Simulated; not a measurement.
**Stack of 1T-MgBr2 under 1T-SnSSe, shifted by a third of the diagonal in a perpendicular field**

Aim: how the stack of 1T-MgBr2 under 1T-SnSSe, shifted by a third of the diagonal screens a field along its normal, and what the field does to its bands. A positive field points along +c.

Method: plane-wave DFT, PBE-D3(BJ), built-in PAW.

Most raw output is cut from this account.

## 1. Set-up

The cell holds 6 atoms: 2 Br, 1 Mg, 1 Se, 1 Sn and 1 S. Its edges and angles: a = 3.833 Å, b = 3.833 Å, c = 46.374 Å, α = 90.0°, β = 90.0°, γ = 120.0°. Regions: layer 1: 1T-MgBr2, 3 atoms (2 Br and 1 Mg); layer 2: 1T-SnSSe, 3 atoms (1 Se, 1 Sn and 1 S). Vacuum lies along c.

## 2. Relaxation

The starting cell is a guess, so the in-plane lattice and the atoms are relaxed first, with the slab cut off from its images along the normal.

Contents of input.yaml:

```yaml
crystal:
  lattice:
    - [3.8325, 0.0, 0.0]
    - [-1.91625, 3.31904236, 0.0]
    - [0.0, 0.0, 46.3740833851]
  atoms:
    - { symbol: Br, position: [0.6666666667, 0.3333333333, 0.4172589211] }
    - { symbol: Mg, position: [0.0, 0.0, 0.4439571562] }
    - { symbol: Br, position: [0.3333333333, 0.6666666667, 0.4706553913] }
    - { symbol: Se, position: [0.0, 0.0, 0.5385812622] }
    - { symbol: Sn, position: [0.3333333333, 0.6666666667, 0.5634538579] }
    - { symbol: S, position: [0.6666666667, 0.3333333333, 0.5827410789] }
  periodic: [true, true, false]
kpoints:
  mp_grid: { grid: [12, 12, 1] }
hamiltonian:
  xc: pbe
  dispersion: d3bj
scf:
  occupations: { method: fermi_dirac, width: 0.05 }
  convergence: { dr2_threshold: 1.0e-09 }
relax:
  f_tol: 0.004
  max_steps: 90
  cell: {}
output:
  write_potential: true
  write_density: true
  volumetric_format: npy
```

The run is started by

```bash
$ dft run input.yaml --threads 2 --pin off --max-ram 3072MiB --backend cpu --events-out ev --progress --plain --runs-dir out
```

Elapsed: 6.4 min, on 2 threads of Intel Xeon at 2.70GHz, shared host; peak memory 0.97 GiB; 12 min of CPU time.

Step by step:

```tsv
step	energy less that of the first step (eV)	largest force component (eV/Å)	volume (Å³)
1	0.0000	4.5546	589.89
2	-1.7590	2.8825	599.36
3	-2.4496	1.2896	599.12
4	-2.6566	0.2581	594.13
5	-2.7486	0.1103	588.06
6	-2.7698	0.2960	568.86
7	-2.7795	0.2952	570.09
8	-2.7867	0.0521	571.74
9	-2.7869	0.0125	571.97
10	-2.7869	0.0051	572.05
11	-2.7869	0.0008	571.99
12*	-2.7863	0.0011	571.99
```

Relaxation steps marked * repeat the geometry before them on a plane-wave basis chosen anew for their cell, so energy and pressure can jump there.

The run keeps the 6 symmetry operations that it works with, so distortions that break them were not tested.

```tsv
cell as run	before	after	change
a (Å)	3.833	3.774	-1.5 %
b (Å)	3.833	3.774	-1.5 %
```

The atoms that moved most (Å, along periodic axes as changes of fractional coordinates times the final cell, across vacuum about the mean position):

```tsv
atom	dx	dy	dz	length
S6	0.000	0.000	0.956	0.956
Br1	0.000	0.000	-0.726	0.726
Mg2	0.000	0.000	-0.431	0.431
Sn5	0.000	0.000	0.398	0.398
Br3	0.000	0.000	-0.140	0.140
Se4	0.000	0.000	-0.057	0.057
```

The relaxed structure:

```xyz
6
Lattice="3.7739 0.0000 0.0000 -1.8870 3.2683 0.0000 0.0000 0.0000 46.3741" Properties=species:S:1:pos:R:3
Br    1.8870    1.0894   18.6241
Mg    0.0000    0.0000   20.1575
Br    0.0000    2.1789   21.6857
Se    0.0000    0.0000   24.9195
Sn    0.0000    2.1789   26.5276
S     1.8870    1.0894   27.9799
```

The lattice constant a goes from 3.833 to 3.774 Å.

## 3. Single point, field 0, start network

A sawtooth potential applies the field, turning back in the middle of the vacuum. With the dipole correction the typed value is the field outside the slab. The induced dipole is small, so the SCF threshold is tight.

The cell differs from the one that the last finished run ended in (c 46.374 → 27.356 Å).

Contents of input.yaml:

```yaml
crystal:
  lattice:
    - [3.7739135897, 0.0, 0.0]
    - [-1.8869567948, 3.2683050403, 0.0]
    - [0.0, 0.0, 27.3558597219]
  atoms:
    - { symbol: Br, position: [0.6666666667, 0.3333333333, 0.3289971542] }
    - { symbol: Mg, position: [0.0, 0.0, 0.3850503423] }
    - { symbol: Br, position: [0.3333333333, 0.6666666667, 0.4409164441] }
    - { symbol: Se, position: [0.0, 0.0, 0.5591268809] }
    - { symbol: Sn, position: [0.3333333333, 0.6666666667, 0.6179111493] }
    - { symbol: S, position: [0.6666666667, 0.3333333333, 0.6710028458] }
kpoints:
  mp_grid: { grid: [12, 12, 1] }
  band_path:
    path: [[0, 0, 0], [0.5, 0, 0], [0.33333333, 0.33333333, 0], [0, 0, 0]]
    npoints: 16
hamiltonian:
  xc: pbe
  dispersion: d3bj
scf:
  occupations: { method: fermi_dirac, width: 0.02585 }
  convergence: { dr2_threshold: 1.0e-10 }
efield:
  axis: 3
  dipole_correction: true
  ramp_position: 0.97
  ramp_width: 0.06
  amplitude: 0
output:
  dos: { projected: true, e_range: [-6, 5] }
  write_potential: true
  write_density: true
  volumetric_format: npy
  elf: true
```

Elapsed: 35 s, on 2 threads; peak memory 0.78 GiB; 67 s of CPU time.

Numbers from this step:

| Property | Result |
| --- | --- |
| gap on the k-mesh | 0.9963 eV |
| dipole along the normal | -0.02985 e·Å |
| gap along the path | 0.9961 eV |
| smallest direct gap along the path | 1.389 eV |
| step between the vacuum levels | 0.4379 eV |
| ionisation energy, upper face | 6.432 eV |
| electron affinity, upper face | 5.436 eV |
| ionisation energy, lower face | 5.994 eV |
| gap, the smaller of path and mesh | 0.9961 eV |

Running mean over a fixed 2.7 Å (it still follows the layers) of the planar mean; the ramp of the sawtooth is left out. The electron's electrostatic potential energy less the Fermi level by z:

```tsv
z (Å)	electron's electrostatic potential energy less the Fermi level (eV)
4	5.48
5	5.48
6	5.46
7	4.80
8	0.182
9	-3.41
10	-5.74
11	-5.69
12	-3.74
13	-0.433
14	2.00
15	-0.552
16	-2.70
17	-3.76
18	-2.63
19	0.373
20	4.34
21	5.84
22	5.92
23	5.92
24	5.92
```

The density of states has structure finer than the step of the table below, so its rows give means over 0.25 eV, whole bins alone (the curve runs from -6 to 2.46 eV). Peaks (eV: height): -4.680: 14.7, -3.380: 7.80, -2.750: 12.6, -2.690: 10.3, -2.310: 10.6, -1.200: 13.9, -0.950: 11.1.

The density of states by energy, zero at the Fermi level of the run, which the smearing sets inside the gap; means over each step:

energy (eV), density of states (states/eV a cell) and a bar:
```
    -5.50        0.0 
    -5.25        0.8 ###
    -5.00        2.9 ##########
    -4.75        6.7 #######################
    -4.50        4.5 ###############
    -4.25        3.1 ###########
    -4.00        2.7 #########
    -3.75        3.0 ##########
    -3.50        4.6 ################
    -3.25        6.1 #####################
    -3.00        5.8 ####################
    -2.75        8.3 #############################
    -2.50        8.7 ##############################
    -2.25        8.2 ############################
    -2.00        3.5 ############
    -1.75        1.8 ######
    -1.50        3.7 #############
    -1.25        5.1 ##################
    -1.00        5.2 ##################
    -0.75        2.1 #######
    -0.50        0.9 ###
    -0.25        0.0 
     0.00        0.0 
     0.25        0.0 
     0.50        0.2 #
     0.75        0.8 ###
     1.00        0.9 ###
     1.25        1.2 ####
     1.50        2.9 ##########
     1.75        2.1 #######
     2.00        0.0 
     2.25        0.0
```

Projected DOS per atom over height of the atomic layer and energy from the Fermi level. Layers: Br Mg Br Se Sn S from below.

Values in states/eV, 22 rows by 6 columns, each cell a mean:
```
0.00 0.00 0.00 0.00 0.00 0.00
0.00 0.00 0.00 0.29 0.39 0.32
0.00 0.00 0.00 0.73 0.86 0.73
0.00 0.00 0.00 0.30 0.37 0.30
0.00 0.00 0.00 0.20 0.25 0.20
0.00 0.00 0.00 0.01 0.01 0.01
0.00 0.00 0.00 0.00 0.00 0.00
0.00 0.00 0.00 0.34 0.02 0.07
0.01 0.00 0.04 2.01 0.08 1.12
0.05 0.00 0.17 2.59 0.09 2.11
0.09 0.00 0.12 1.20 0.12 1.29
1.12 0.00 0.98 0.30 0.19 0.72
3.73 0.01 3.45 0.48 0.32 0.91
2.44 0.02 2.32 0.98 0.60 1.35
1.73 0.02 1.73 0.66 0.56 0.97
1.44 0.02 1.40 0.59 0.48 0.74
0.62 0.02 0.70 0.47 0.40 0.56
0.98 0.01 1.02 0.44 0.41 0.47
1.71 0.42 1.80 0.64 0.61 0.59
0.92 0.49 1.07 0.09 0.09 0.08
0.03 0.02 0.04 0.00 0.00 0.00
0.00 0.00 0.01 0.16 0.14 0.15
```
Columns: height of the atomic layer (Å) from 9 to 18.4 (not evenly spaced); rows upwards: energy from the Fermi level (eV) from -5.96 to 2.41.

The electronic bands at the labelled points (eV, zero at the Fermi level of the run, which the smearing sets inside the gap):

```tsv
point	band 27	band 28	band 29	band 30	band 31	band 32	band 33	band 34
Γ	-1.39	-1.39	-0.51	-0.51	1.26	2.78	3.36	4.32
halfway	-2.19	-2.01	-1.22	-0.67	1.49	3.82	4.41	5.05
M	-2.54	-2.26	-1.19	-0.90	0.49	3.59	3.84	4.83
halfway	-2.62	-2.47	-1.41	-1.16	1.25	4.23	4.77	5.01
K	-2.57	-2.56	-1.43	-1.30	1.58	4.50	4.87	5.22
halfway	-2.23	-2.01	-1.41	-0.95	1.80	4.45	4.71	4.89
Γ	-1.39	-1.39	-0.51	-0.51	1.26	2.78	3.36	4.32
```

ELF in the ca plane at fractional y = 0.000, with atoms of Mg and Se within 0.2 Å of it. It is the smooth field of the valence electrons, not physical close to the nuclei.

Ten even steps from '0' (0.00) to '9' (0.86), each cell a mean:
```
00000000000034430000004998447862000000000000
00000001233112201321001799888752111111000000
00000124667520026765300378888632234544210000
00001257888741158888620024454322357877531000
00001368999841258998730000112222368988642000
00001368899741258998720012233322368887631000
00000246788631147887410257776532346665420000
00000012455301013543101589988742122322100000
00000000011024410110003899768852000000000000
00000000000043330000004998326762000000000000
```
Columns run along c (16.0 Å, from fractional 0.21 to 0.79 of the cell), rows up along a (3.8 Å). Atoms in or near the plane, at fractional coordinates: Mg at (0.39, 0.00), Se at (0.56, 0.00).

Electrostatic potential energy in the ca plane at fractional y = 0.000, with atoms of Mg and Se within 0.2 Å of it. With pseudopotentials it is smooth inside the atoms' cores, unlike the true potential.

Ten even steps from '0' (-22 eV) to '9' (5 eV), each cell a mean:
```
99999999987400005789999831441378899999999999
99999999988631146889999862101688889999999999
99999999988766677889999987556777788899999999
99999999877888888778999999888765677789999999
99999998777888887778899999988654567788999999
99999998877888888778999999988755577789999999
99999999888877778888999998777776778889999999
99999999988753457889999974224777888999999999
99999999987510026889999851220478889999999999
99999999987300005789999832552278899999999999
```
Columns run along c (16.0 Å, from fractional 0.21 to 0.79 of the cell; values clipped at the 3rd and 97th percentile), rows up along a (3.8 Å). Atoms in or near the plane, at fractional coordinates: Mg at (0.39, 0.00), Se at (0.56, 0.00).

Valence density in the ca plane at fractional y = 0.000, with atoms of Mg and Se within 0.2 Å of it. It is the smooth field of the valence electrons, not physical close to the nuclei.

Ten steps, logarithmic in the rise over the least value, from '0' (0 e/Å³) to '9' (28 e/Å³), each cell a mean:
```
00000000000000000000000588400000001258852100
00000000000000000000000133100000000134432100
00000000000000000000110000011100000012211110
00000000000000000001111000011110000000111111
00000000000000000001111000111110000000001111
00000000000000000001111000011110000000001111
00000000000000000001111000011100000011111111
00000000000000000000000011000000000123321100
00000000000000000000000366200000001246742100
00000000000000000000001699500000001269962100
```
Columns run along c (16.0 Å, from fractional 0.06 to 0.65 of the cell), rows up along a (3.8 Å). Atoms in or near the plane, at fractional coordinates: Mg at (0.39, 0.00), Se at (0.56, 0.00).

The gap is 1.00 eV, with the valence edge 6.43 eV and the conduction edge 5.44 eV under the upper vacuum level.

## 4. Single point, field 0.1 V/Å

Edit input.yaml of step 3 so:

```diff
@@ -26,7 +26,6 @@
   dipole_correction: true
-  ramp_position: 0.97
-  ramp_width: 0.06
-  amplitude: 0
+  ramp_position: 0.9543
+  ramp_width: 0.0859
+  amplitude: 0.1
 output:
-  dos: { projected: true, e_range: [-6, 5] }
   write_potential: true
@@ -34,2 +33 @@
   volumetric_format: npy
-  elf: true
```

The job ended after 40 s (2 threads; peak memory 0.71 GiB).

The dipole is 0.0344 e·Å, 0.0643 e·Å from its value without field, and the gap 1.002 eV.

## 5. Atoms held, field -0.1 V/Å

Edit input.yaml of step 4 so:

```diff
@@ -28,3 +28,3 @@
   ramp_width: 0.0859
-  amplitude: 0.1
+  amplitude: -0.1
 output:
```

Elapsed: 38 s, on 2 threads; peak memory 0.7 GiB.

The dipole is -0.0941 e·Å, -0.0643 e·Å from its value without field, and the gap 0.990 eV.

## 6. Response, atoms held

This step: plane-wave DFT, PBE-D3(BJ), built-in PAW; response to a field along the normal, atoms held.

The dipoles give the slope, and the difference of two potentials shows where the field is screened.

Numbers from this step:

| Item | Value |
| --- | --- |
| equivalent conductor thickness p/(ε₀AE) | 9.431 Å |
| distance between the outer atoms | 9.356 Å |

Table of dipole of the cell by applied field:

```tsv
applied field (V/Å)	dipole of the cell (e·Å)
-0.1000	-0.0941
0.0000	-0.0298
0.1000	0.0344
```

Local field over the applied field, running mean. From the potentials at -0.1 and 0.1 V/Å; running mean over 2.8 Å. Local field over applied field against z:

```tsv
z (Å)	local field over applied field
4.5	0.999
5.0	0.997
5.5	0.991
6.0	0.971
6.5	0.919
7.0	0.815
7.5	0.671
8.0	0.515
8.5	0.372
9.0	0.278
9.5	0.235
10.0	0.221
10.5	0.214
11.0	0.219
11.5	0.230
12.0	0.254
12.5	0.304
13.0	0.364
13.5	0.392
14.0	0.379
14.5	0.320
15.0	0.223
15.5	0.134
16.0	0.0796
16.5	0.0541
17.0	0.0551
17.5	0.0861
18.0	0.150
18.5	0.255
19.0	0.399
19.5	0.563
20.0	0.721
20.5	0.854
21.0	0.938
21.5	0.978
22.0	0.992
22.5	0.998
23.0	0.999
```

Electrons, planar mean, per unit field. The induced electron density by z:

```tsv
z (Å)	induced electron density (e/Å³ per V/Å)
4.5	2.2e-6
5.0	8.1e-6
5.5	2.9e-5
6.0	9.9e-5
6.5	3.2e-4
7.0	9.1e-4
7.5	0.00225
8.0	0.00366
8.5	0.00211
9.0	6.4e-4
9.5	-6.5e-4
10.0	-0.00231
10.5	-1.5e-4
11.0	0.00219
11.5	9.7e-4
12.0	-5.2e-4
12.5	-0.00171
13.0	-0.00288
13.5	-8.2e-4
14.0	0.00187
14.5	0.00282
15.0	0.00145
15.5	7.8e-4
16.0	-3.1e-4
16.5	-8.9e-4
17.0	2.0e-4
17.5	8.4e-4
18.0	-7.0e-4
18.5	-0.00126
19.0	-0.00297
19.5	-0.00319
20.0	-0.00170
20.5	-6.8e-4
21.0	-2.4e-4
21.5	-8.0e-5
22.0	-2.5e-5
22.5	-7.2e-6
23.0	-2.1e-6
```

The smaller of the gaps on the path and on the k-mesh, counted as 0 under 0.03 eV. Table of gap by applied field:

```tsv
applied field (V/Å)	gap (eV)
-0.1000	0.990
0.0000	0.996
0.1000	1.00
```

By hand: between -0.1 and 0.1 V/Å the dipole changes by 0.1286 e·Å, a slope of 0.6429 e·Å²/V. A perfect conductor of thickness t has p = ε₀AEt, so t = 180.95 × 0.6429 / 12.334 = 9.43 Å (e/ε₀ = 180.95 V·Å, A in Å²).

The induced dipole is that of a conductor 9.43 Å thick.

## 7. Outcome

| Quantity | Value |
| --- | --- |
| gap without field | 0.996 eV |
| ionisation energy, upper face | 6.43 eV |
| electron affinity, upper face | 5.44 eV |
| step between the vacuum levels | 0.438 eV |
| equivalent conductor thickness, atoms held | 9.43 Å |

In words: The induced dipole equals that of a perfect conductor 9.43 Å thick, while the outer atoms lie 9.36 Å apart; an out-of-plane ε follows only once a thickness t is chosen, by 1 − 1/ε = 9.43 Å / t. The two faces differ: the vacuum level above lies 0.44 eV higher than the one below. The gap stays within 0.01 eV of 1.00 eV over the fields run, up to 0.1 V/Å in size. Semilocal functionals give gaps that are too small, and excitons are not included. Spin-orbit coupling is left out, which matters for the bands of elements this heavy.

[Logs are printed without paths, hosts, clocks, repeated set-up lines and the standing remarks that a program may print on its own settings, such as how far it seeks lower states.]

[Hosts, paths, dates, database ids (printed as entryN), source tags and the programs' standing remarks are cut or masked in the printed files.]

[Maps of the electrostatic potential energy from the program leave out the sawtooth potential of an applied field or a dipole correction, so their vacuum need not be flat; planar profiles and work functions include it.]
